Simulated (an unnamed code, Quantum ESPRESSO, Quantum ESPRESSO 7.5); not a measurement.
## Zr(0001), 4 layers, one monolayer of F on fcc sites: vacuum level and surface dipole

Aim: the work function of each face of Zr(0001), 4 layers, one monolayer of F on fcc sites, and how it moves with functional, pseudopotentials and boundary condition.

Calculated with Quantum ESPRESSO 7.5; plane-wave DFT, PBE, GBRV ultrasoft pseudopotentials (geometry and cross-check by the unnamed code with PAW datasets; geometry under PBE).

### Step 1. Starting point

The cell holds 5 atoms: 4 Zr and 1 F. Its edges and angles: a = 3.230 Å, b = 3.230 Å, c = 26.718 Å, α = 90.0°, β = 90.0°, γ = 60.0°. It derives from Zr. Vacuum lies along c.

This run has no spin polarisation although its electron count is odd. A spin-polarised state was not tried and may lie lower.

### Step 2. Geometry from the unnamed code

A relaxation in the unnamed code fixes the structure of this slab for the runs on it.

input.yaml reads:

```yaml
crystal:
  lattice:
    - [3.23, 0.0, 0.0]
    - [1.615, 2.7972620542, 0.0]
    - [0.0, 0.0, 26.718085]
  atoms:
    - { symbol: Zr, position: [0.6666666667, 0.6666666667, 0.3106510066] }
    - { symbol: Zr, position: [0.0, 0.0, 0.4069414032] }
    - { symbol: Zr, position: [0.6666666667, 0.6666666667, 0.5032317997] }
    - { symbol: Zr, position: [0.0, 0.0, 0.5995221963] }
    - { symbol: F, position: [0.3333333333, 0.3333333333, 0.6511775767] }
kpoints:
  mp_grid: { grid: [12, 12, 1] }
hamiltonian:
  xc: pbe
scf:
  occupations: { method: fermi_dirac, width: 0.1 }
  convergence: { dr2_threshold: 1.0e-08 }
efield:
  axis: 3
  dipole_correction: true
  ramp_position: 0.97
  ramp_width: 0.04
relax:
  f_tol: 0.01
  constraints: [{ sites: [0, 1] }]
output:
  write_potential: true
  write_density: true
  volumetric_format: npy
```

On the command line:

```
$ dft run input.yaml --threads 4 --pin off --max-ram 8192MiB --backend cpu --events-out ev --progress --plain --runs-dir out
```

Numbers of over 12 decimals in the logs are rounded to 6 here.

The log of the run:

```text
Engine: dft, x86_64-unknown-linux-gnu
Pseudopotentials: kind: paw
Pseudopotential: Zr, paw, valence charge 12, recommended cutoff 420 eV (normal), Zr.paw
Pseudopotential: F, paw, valence charge 7, recommended cutoff 420 eV (normal), F.paw
Functional definition: PBE
  parameter kappa = 0.804
  parameter beta = 0.066725
  exchange = pbe_x(kappa = kappa, mu = beta*pi^2/3)
  correlation = pbe_c(beta = beta)
Crystal: 5 atoms, lattice volume = 241.402 Å³
Basis set: ecut = 420 eV, 4805 PW (Γ), exchange–correlation on 48×48×360 points (8 copies of the dense FFT grid, shifted against one another)
Bands: 33, of which v1, the nominal top of the filled ones, is band 28 counted from 1 (27 counted from 0)
Symmetry: 6 space group operations
Space group: P3m1 (ITA 156), of the structure as read, at distance tolerance 6.2e-5 Å
k-points: 19 of 144 (time reversal used)
Non-local potential: Zr, projectors of the file, l = 0: 3, l = 1: 2, l = 2: 2, l = 3: 2
Non-local potential: F, projectors of the file, l = 0: 2, l = 1: 2, l = 2: 1
PAW form: soft (Blöchl's): semilocal exchange-correlation on the pseudo side does not see the compensation charge
PAW one-centre angular grid: Zr, 590 points (default); XC on 64 Gauss nodes
PAW one-centre angular grid: F, 110 points (default); XC on 64 Gauss nodes
Initial density: superposition of atomic densities (neutral atoms: chi_scale 0, normalization atom), corrected by the library's trained network
Initial wavefunctions: pseudopotential atomic-orbital guess
Functional: x = pbe(κ = 0.804, μ = 0.219515), c = pbe(β = 0.066725)
SCF iter   1: F=—  HF=-17544.447065 eV  |F-HF|=—  |Δ(HF+E_count)|=         —  Δρ=4.35e-3  dr2=3.34e-1  ethr=1.77e-3  p=0.023 e·Å  D=1.73e-2 V/Å  ΔV_dip=-0.46 eV  dr2_dipole=1.15e-3  V_vac-E_F(+/−)=3.65/4.12 eV  ⟨swp⟩=7.9  Hψ=2909  notcnv=0
efield: sawtooth ramp at fractional position 0.9700 (set: `efield.ramp_position`, or a place that a band, a saddle search or an elastic batch's reference lends), width 0.0400; the density the first Hamiltonian is built on has a dipole p = 0.023 e·Å; the dipole correction subtracts the counter field D = 1.73e-2 V/Å, which shifts the + side's vacuum level by -0.46 eV against the − side's; the planar-averaged density in the ramp window peaks in size at 3.4e-5 e/Å³
preconditioner: auto → LDOS  [metal: Δε(μ)=0.057 eV  Ē_g=3.971 eV  σ=0.100 eV  W_gap=0.14  n_scr=18 (ndim 8)  ℏωp=11.0 eV  f_vac=0.533  D(μ)=5.47/eV (n_scr^D=16)  β→1.0]
SCF iter   2: F=—  HF=-17544.434429 eV  |F-HF|=—  |Δ(HF+E_count)|=   1.26e-2  Δρ=1.51e-3  dr2=1.35e-2  ethr=6.06e-4  p=-0.018 e·Å  D=-1.37e-2 V/Å  ΔV_dip=0.37 eV  dr2_dipole=5.70e-3  V_vac-E_F(+/−)=4.52/4.16 eV  ⟨swp⟩=1.4  Hψ=787  notcnv=0
SCF iter   3: F=—  HF=-17544.434959 eV  |F-HF|=—  |Δ(HF+E_count)|=   5.29e-4  Δρ=1.27e-3  dr2=3.61e-3  ethr=2.46e-5  p=-0.012 e·Å  D=-9.25e-3 V/Å  ΔV_dip=0.25 eV  dr2_dipole=1.42e-4  V_vac-E_F(+/−)=4.43/4.19 eV  ⟨swp⟩=2.1  Hψ=870  notcnv=0
SCF iter   4: F=—  HF=-17544.434438 eV  |F-HF|=—  |Δ(HF+E_count)|=   5.21e-4  Δρ=4.53e-4  dr2=4.79e-4  ethr=6.56e-6  p=-0.013 e·Å  D=-9.49e-3 V/Å  ΔV_dip=0.25 eV  dr2_dipole=1.56e-6  V_vac-E_F(+/−)=4.44/4.19 eV  ⟨swp⟩=2.1  Hψ=774  notcnv=0
SCF iter   5: F=—  HF=-17544.434391 eV  |F-HF|=—  |Δ(HF+E_count)|=   4.71e-5  Δρ=8.18e-5  dr2=1.94e-5  ethr=8.71e-7  p=-0.013 e·Å  D=-9.65e-3 V/Å  ΔV_dip=0.26 eV  dr2_dipole=1.49e-7  V_vac-E_F(+/−)=4.44/4.19 eV  ⟨swp⟩=2.1  Hψ=962  notcnv=0
SCF iter   6: F=—  HF=-17544.434418 eV  |F-HF|=—  |Δ(HF+E_count)|=   2.75e-5  Δρ=3.56e-5  dr2=3.33e-6  ethr=3.52e-8  p=-0.013 e·Å  D=-9.58e-3 V/Å  ΔV_dip=0.26 eV  dr2_dipole=4.19e-10  V_vac-E_F(+/−)=4.44/4.19 eV  ⟨swp⟩=2.1  Hψ=942  notcnv=0
SCF iter   7: F=—  HF=-17544.434280 eV  |F-HF|=—  |Δ(HF+E_count)|=   1.38e-4  Δρ=9.34e-6  dr2=4.38e-7  ethr=6.05e-9  p=-0.013 e·Å  D=-9.52e-3 V/Å  ΔV_dip=0.25 eV  dr2_dipole=8.70e-9  V_vac-E_F(+/−)=4.44/4.19 eV  ⟨swp⟩=2.0  Hψ=850  notcnv=0
SCF iter   8: F=—  HF=-17544.434280 eV  |F-HF|=—  |Δ(HF+E_count)|=   4.63e-7  Δρ=2.49e-6  dr2=3.11e-8  ethr=7.95e-10  p=-0.013 e·Å  D=-9.49e-3 V/Å  ΔV_dip=0.25 eV  dr2_dipole=8.63e-10  V_vac-E_F(+/−)=4.44/4.19 eV  ⟨swp⟩=2.9  Hψ=1243  notcnv=0
SCF iter   9: F=-17544.434280 eV  HF=-17544.434280 eV  |F-HF|=6.36e-9  |Δ(HF+E_count)|=   4.93e-8  Δρ=9.06e-7  dr2=4.74e-9  ethr=1.82e-11  p=-0.013 e·Å  D=-9.48e-3 V/Å  ΔV_dip=0.25 eV  dr2_dipole=1.55e-10  V_vac-E_F(+/−)=4.44/4.19 eV  ⟨swp⟩=9.2  Hψ=4432  notcnv=0
SCF 1 converged in 9 iterations: F = -17544.434280 eV  dr2 = 4.74e-9
  greatest PAW one-centre occupation: 0.996 electrons in one spin orbital (limit 2), on the Zr atom at site 0 (counted from 0), in its partial waves of l = 0
relax step   1: F+E_penalty+E_count = -17544.43428044 eV  Δ(F+E_penalty+E_count) = +0.000e0 eV  max|allowed force component| = 5.189e-1 eV/Å  Δτ_max = 0.0000 Å  (9 SCF iters, accepted)
Initial density: handed on by an earlier stage of this run
Initial wavefunctions: those handed on with the density
iter 1 solved again at ethr=2.54e-3 eV; its pass at ethr=3.10e-3 eV (dr2=1.40e0 eV) is discarded
SCF iter   1: F=—  HF=-17544.519025 eV  |F-HF|=—  |Δ(HF+E_count)|=         —  Δρ=7.99e-3  dr2=1.47e0  ethr=2.54e-3  p=-0.013 e·Å  D=-9.49e-3 V/Å  ΔV_dip=0.25 eV  dr2_dipole=9.08e-2  V_vac-E_F(+/−)=4.41/4.16 eV  ⟨swp⟩=1.0  Hψ=2453  notcnv=0
efield: sawtooth ramp at fractional position 0.9700 (set: `efield.ramp_position`, or a place that a band, a saddle search or an elastic batch's reference lends), width 0.0400; the density the first Hamiltonian is built on has a dipole p = -0.013 e·Å; the dipole correction subtracts the counter field D = -9.49e-3 V/Å, which shifts the + side's vacuum level by +0.25 eV against the − side's; the planar-averaged density in the ramp window peaks in size at 7.2e-7 e/Å³
preconditioner: auto → LDOS  [metal: Δε(μ)=0.026 eV  Ē_g=4.072 eV  σ=0.100 eV  W_gap=0.06  n_scr=18 (ndim 8)  ℏωp=11.0 eV  f_vac=0.538  D(μ)=5.32/eV (n_scr^D=16)  β→1.0]
SCF iter   2: F=—  HF=-17544.429661 eV  |F-HF|=—  |Δ(HF+E_count)|=   8.94e-2  Δρ=3.94e-3  dr2=1.26e-1  ethr=2.54e-3  p=0.034 e·Å  D=2.53e-2 V/Å  ΔV_dip=-0.68 eV  dr2_dipole=2.32e-2  V_vac-E_F(+/−)=3.51/4.18 eV  ⟨swp⟩=2.2  Hψ=927  notcnv=0
SCF iter   3: F=—  HF=-17544.417399 eV  |F-HF|=—  |Δ(HF+E_count)|=   1.23e-2  Δρ=2.16e-3  dr2=4.22e-2  ethr=2.30e-4  p=0.002 e·Å  D=1.15e-3 V/Å  ΔV_dip=-0.03 eV  dr2_dipole=1.02e-6  V_vac-E_F(+/−)=4.15/4.18 eV  ⟨swp⟩=2.1  Hψ=1326  notcnv=0
[...]
SCF iter   4: F=—  HF=-17544.467728 eV  |F-HF|=—  |Δ(HF+E_count)|=   3.24e-3  Δρ=5.59e-4  dr2=3.11e-3  ethr=4.00e-5  p=0.008 e·Å  D=6.28e-3 V/Å  ΔV_dip=-0.17 eV  dr2_dipole=1.56e-4  V_vac-E_F(+/−)=4.01/4.18 eV  ⟨swp⟩=2.1  Hψ=825  notcnv=0
SCF iter   5: F=—  HF=-17544.467223 eV  |F-HF|=—  |Δ(HF+E_count)|=   5.05e-4  Δρ=3.09e-4  dr2=4.02e-4  ethr=5.65e-6  p=0.006 e·Å  D=4.72e-3 V/Å  ΔV_dip=-0.13 eV  dr2_dipole=2.10e-5  V_vac-E_F(+/−)=4.05/4.18 eV  ⟨swp⟩=2.0  Hψ=836  notcnv=0
SCF iter   6: F=—  HF=-17544.467158 eV  |F-HF|=—  |Δ(HF+E_count)|=   6.55e-5  Δρ=5.75e-5  dr2=2.97e-5  ethr=7.31e-7  p=0.006 e·Å  D=4.31e-3 V/Å  ΔV_dip=-0.12 eV  dr2_dipole=1.21e-6  V_vac-E_F(+/−)=4.07/4.18 eV  ⟨swp⟩=2.1  Hψ=891  notcnv=0
SCF iter   7: F=—  HF=-17544.467254 eV  |F-HF|=—  |Δ(HF+E_count)|=   9.65e-5  Δρ=1.38e-5  dr2=5.07e-7  ethr=5.41e-8  p=0.005 e·Å  D=4.11e-3 V/Å  ΔV_dip=-0.11 eV  dr2_dipole=1.63e-8  V_vac-E_F(+/−)=4.07/4.18 eV  ⟨swp⟩=2.3  Hψ=1089  notcnv=0
SCF iter   8: F=—  HF=-17544.467109 eV  |F-HF|=—  |Δ(HF+E_count)|=   1.45e-4  Δρ=4.08e-6  dr2=5.40e-8  ethr=9.22e-10  p=0.006 e·Å  D=4.13e-3 V/Å  ΔV_dip=-0.11 eV  dr2_dipole=4.79e-9  V_vac-E_F(+/−)=4.07/4.18 eV  ⟨swp⟩=2.4  Hψ=993  notcnv=0
SCF iter   9: F=-17544.467109 eV  HF=-17544.467109 eV  |F-HF|=4.47e-9  |Δ(HF+E_count)|=   4.79e-8  Δρ=1.27e-6  dr2=9.01e-9  ethr=1.82e-11  p=0.006 e·Å  D=4.14e-3 V/Å  ΔV_dip=-0.11 eV  dr2_dipole=8.18e-11  V_vac-E_F(+/−)=4.07/4.18 eV  ⟨swp⟩=9.5  Hψ=4615  notcnv=0
SCF 3 converged in 9 iterations: F = -17544.467109 eV  dr2 = 9.01e-9
relax step   3: F+E_penalty+E_count = -17544.46710942 eV  Δ(F+E_penalty+E_count) = -3.283e-2 eV  max|allowed force component| = 9.368e-2 eV/Å  Δτ_max = 0.0759 Å  (9 SCF iters, accepted)
SCF iter   1: F=—  HF=-17544.468395 eV  |F-HF|=—  |Δ(HF+E_count)|=         —  Δρ=5.59e-4  dr2=1.04e-2  ethr=1.16e-4  p=0.006 e·Å  D=4.14e-3 V/Å  ΔV_dip=-0.11 eV  dr2_dipole=8.64e-4  V_vac-E_F(+/−)=4.07/4.18 eV  ⟨swp⟩=2.0  Hψ=1075  notcnv=0
efield: sawtooth ramp at fractional position 0.9700 (set: `efield.ramp_position`, or a place that a band, a saddle search or an elastic batch's reference lends), width 0.0400; the density the first Hamiltonian is built on has a dipole p = 0.006 e·Å; the dipole correction subtracts the counter field D = 4.14e-3 V/Å, which shifts the + side's vacuum level by -0.11 eV against the − side's; the planar-averaged density in the ramp window peaks in size at 4.1e-7 e/Å³
preconditioner: auto → LDOS  [metal: Δε(μ)=0.056 eV  Ē_g=4.069 eV  σ=0.100 eV  W_gap=0.14  n_scr=18 (ndim 8)  ℏωp=11.0 eV  f_vac=0.535  D(μ)=5.46/eV (n_scr^D=16)  β→1.0]
SCF iter   2: F=—  HF=-17544.467865 eV  |F-HF|=—  |Δ(HF+E_count)|=   5.30e-4  Δρ=2.39e-4  dr2=4.21e-4  ethr=1.88e-5  p=0.005 e·Å  D=3.77e-3 V/Å  ΔV_dip=-0.10 eV  dr2_dipole=1.18e-4  V_vac-E_F(+/−)=4.08/4.18 eV  ⟨swp⟩=1.1  Hψ=780  notcnv=0
SCF iter   3: F=—  HF=-17544.467881 eV  |F-HF|=—  |Δ(HF+E_count)|=   1.57e-5  Δρ=1.96e-4  dr2=2.36e-4  ethr=7.66e-7  p=0.005 e·Å  D=3.49e-3 V/Å  ΔV_dip=-0.09 eV  dr2_dipole=5.22e-6  V_vac-E_F(+/−)=4.09/4.18 eV  ⟨swp⟩=2.2  Hψ=1121  notcnv=0
SCF iter   4: F=—  HF=-17544.467834 eV  |F-HF|=—  |Δ(HF+E_count)|=   4.69e-5  Δρ=4.04e-5  dr2=5.32e-6  ethr=4.29e-7  p=0.005 e·Å  D=3.65e-3 V/Å  ΔV_dip=-0.10 eV  dr2_dipole=1.18e-6  V_vac-E_F(+/−)=4.08/4.18 eV  ⟨swp⟩=2.0  Hψ=1074  notcnv=0
SCF iter   5: F=—  HF=-17544.467781 eV  |F-HF|=—  |Δ(HF+E_count)|=   5.31e-5  Δρ=2.22e-5  dr2=9.52e-7  ethr=9.68e-9  p=0.005 e·Å  D=3.57e-3 V/Å  ΔV_dip=-0.10 eV  dr2_dipole=1.41e-9  V_vac-E_F(+/−)=4.09/4.18 eV  ⟨swp⟩=2.3  Hψ=891  notcnv=0
SCF iter   6: F=—  HF=-17544.467781 eV  |F-HF|=—  |Δ(HF+E_count)|=   7.35e-9  Δρ=4.29e-6  dr2=6.65e-8  ethr=1.73e-9  p=0.005 e·Å  D=3.57e-3 V/Å  ΔV_dip=-0.10 eV  dr2_dipole=7.63e-10  V_vac-E_F(+/−)=4.09/4.18 eV  ⟨swp⟩=2.7  Hψ=822  notcnv=0
SCF iter   7: F=-17544.467781 eV  HF=-17544.467781 eV  |F-HF|=1.92e-8  |Δ(HF+E_count)|=   1.07e-7  Δρ=1.66e-6  dr2=6.97e-9  ethr=1.82e-11  p=0.005 e·Å  D=3.58e-3 V/Å  ΔV_dip=-0.10 eV  dr2_dipole=1.05e-10  V_vac-E_F(+/−)=4.09/4.18 eV  ⟨swp⟩=9.8  Hψ=4632  notcnv=0
SCF 4 converged in 7 iterations: F = -17544.467781 eV  dr2 = 6.97e-9
relax step   4: F+E_penalty+E_count = -17544.46778075 eV  Δ(F+E_penalty+E_count) = -6.713e-4 eV  max|allowed force component| = 4.041e-3 eV/Å  Δτ_max = 0.0132 Å  (7 SCF iters, accepted)
NSCF: frozen V_eff on 19 k-points
the band table was solved once a step of the walk had ended and its energy, with any forces and stress, was formed, with the checks that follow a solve (2808 applications of the Hamiltonian). They found nothing against the state; the energy, forces and stress were not computed again (output.eigenvalues in the input reference)
WARN: The output density's exchange-correlation potential varies sharply where the density is thin. Do not read a vacuum level from v_tot or v_xc, or from such a field of the output density. On a cell that repeats whose density bears no net charge and no dipole along the vacuum's axis use v_es (v_loc + v_h of the components); under efield.dipole_correction with no amplitude use v_es + v_field, which holds any externa [...]
SCF converged after 7 iterations
Free energy (F): -17544.467781 eV
Harris-Foulkes:  -17544.467781 eV  (|F-HF|=1.92e-8)
Internal energy: -17544.289840 eV  (E = F + TS)
E sigma→0 (E₀):  -17544.378810 eV
Entropy (-TS):   -0.177941 eV (-35.588 meV/atom)
Fermi energy:    3.324587 eV
Dipole field:    D = 0.003590 V/Å  (p = 0.004789 e·Å, saw-weighted, corrected)
Work function:   Φ+ = 4.0854 eV   Φ− = 4.1813 eV
Levels:          The Fermi level and band energies are counted from a zero that moves with the ramp; work functions are not
--- Per-component energies (eV) ---
  E_band       = -971.202141
  E_kinetic    = 1534.104792
  E_local      = -48749.596421  (includes V_loc(G=0)·N_el)
  E_nonlocal   = 395.054481
  E_hartree    = 23549.831246
  E_xc         = -724.082156
  E_vxc        = -862.783512  (∫ρ·V_xc dr)
  E_paw        = -12016.595192  (= ΣΔE_a)
  E_vpaw       = -387.698918  (= ΣTr[D̂ρ^β])
  E_aug_tail   = 0.002154  (compensation charges beyond the density's cutoff)
  E_efield     = 0.000009  (sawtooth field / dipole correction)
  E_vefield    = 0.049357  (∫n·V_field dr)
  E_ewald      = 18466.991248
  E_smearing   = -0.177941  (= −TS)
  E_closure    = 0.000000  (closes the sum)
  Σ components = -17544.467781   (vs F -17544.467781, Δ=0.00e0)
--- Forces (eV/Å), atoms counted from 1 ---
  atom   1  Zr     0.00000000    -0.00000000     0.45931525
  atom   2  Zr    -0.00000000     0.00000000    -0.46404156
  atom   3  Zr     0.00000000    -0.00000000    -0.00326615
  atom   4  Zr     0.00000000    -0.00000000     0.00394736
  atom   5  F     -0.00000000    -0.00000000     0.00404124
  max |Σ_I F_I| component: 3.86e-6 eV/Å
--- Band table (eV; the first three rows and the last of 19) ---
  k-point 0: bands = [... 24 lower, 3.2030, 3.6992, 3.9703, 4.1246, 4.1246, 4.2023, 4.2023, 4.2735, ... 1 higher]
  k-point 1: bands = [... 24 lower, 3.1059, 3.5880, 3.7052, 3.8828, 4.0030, 4.2492, 4.3515, 4.3700, ... 1 higher]
  k-point 2: bands = [... 24 lower, 2.7280, 3.1626, 3.2722, 3.5061, 3.7643, 4.1715, 4.4249, 4.5549, ... 1 higher]
  k-point 18: bands = [... 24 lower, 2.2826, 2.5718, 2.6160, 3.2549, 3.3799, 3.4615, 3.6012, 4.8299, ... 1 higher]
--- Relaxed structure (4 steps of the walk, 3 accepted, 0 SCFs on fresh bases) ---
  F+E_penalty+E_count = -17544.46778075 eV   max|allowed force component| = 4.041e-3 eV/Å
  atoms:
    - { symbol: Zr, position: [0.666667, 0.666667, 0.3106510066] }
    - { symbol: Zr, position: [-1.850371707762447e-17, -1.850371707762447e-17, 0.406941] }
    - { symbol: Zr, position: [0.666667, 0.666667, 0.506566] }
    - { symbol: Zr, position: [-1.8081397822007287e-17, -1.850371707762444e-17, 0.599867] }
    - { symbol: F, position: [0.333333, 0.333333, 0.649604] }
```

Wall time 12 s (4 threads of Intel Xeon Platinum 8375C at 2.90GHz (Ice Lake), shared host); peak memory 0.64 GiB.

Relaxation path:

```csv
step,energy less that of the first step (eV),largest force component (eV/Å)
1,0.0000,0.5189
2,0.0241,0.9416
3,-0.0328,0.0937
4,-0.0335,0.0040
```

Relaxation step 2 was tried and not accepted.

Forces are held to the 6 operations that the run works with; a distortion that breaks them can't arise in this run.

The atoms that moved most (Å):

```csv
atom,dx,dy,dz,length
Zr3,0.000,0.000,0.089,0.089
F5,0.000,0.000,-0.042,0.042
Zr4,0.000,0.000,0.009,0.009
```

The relaxed structure:

```xyz
5
Lattice="3.2300 0.0000 0.0000 1.6150 2.7973 0.0000 0.0000 0.0000 26.7181" Properties=species:S:1:pos:R:3
Zr    3.2300    1.8648    8.3000
Zr    0.0000    0.0000   10.8727
Zr    3.2300    1.8648   13.5345
Zr    0.0000    0.0000   16.0273
F     1.6150    0.9324   17.3562
```

The relaxation lowers the energy by 7 meV an atom. Held were the atoms numbered 1 and 2; the forces quoted are those on the free ones.

Numbers from this step:

```
free energy                     : -17544.4678 eV
energy at zero smearing         : -17544.3788 eV
smearing term TS                : 0.1779 eV
Fermi energy                    : 3.325 eV
symmetry operations             : 6
work function of the upper face : 4.085 eV
work function of the lower face : 4.181 eV
dipole along the normal         : 0.004789 e·Å
```

[end of part 1 of 6]

[Logs are printed without paths, hosts, clocks, repeated set-up lines and the standing remarks that a program may print on its own settings, such as how far it seeks lower states.]

[Hosts, paths, dates, database ids (printed as entryN), source tags and the programs' standing remarks are cut or masked in the printed files.]

[Maps of the electrostatic potential energy from the unnamed code leave out the sawtooth potential of an applied field or a dipole correction, so their vacuum need not be flat; planar profiles and work functions include it.]
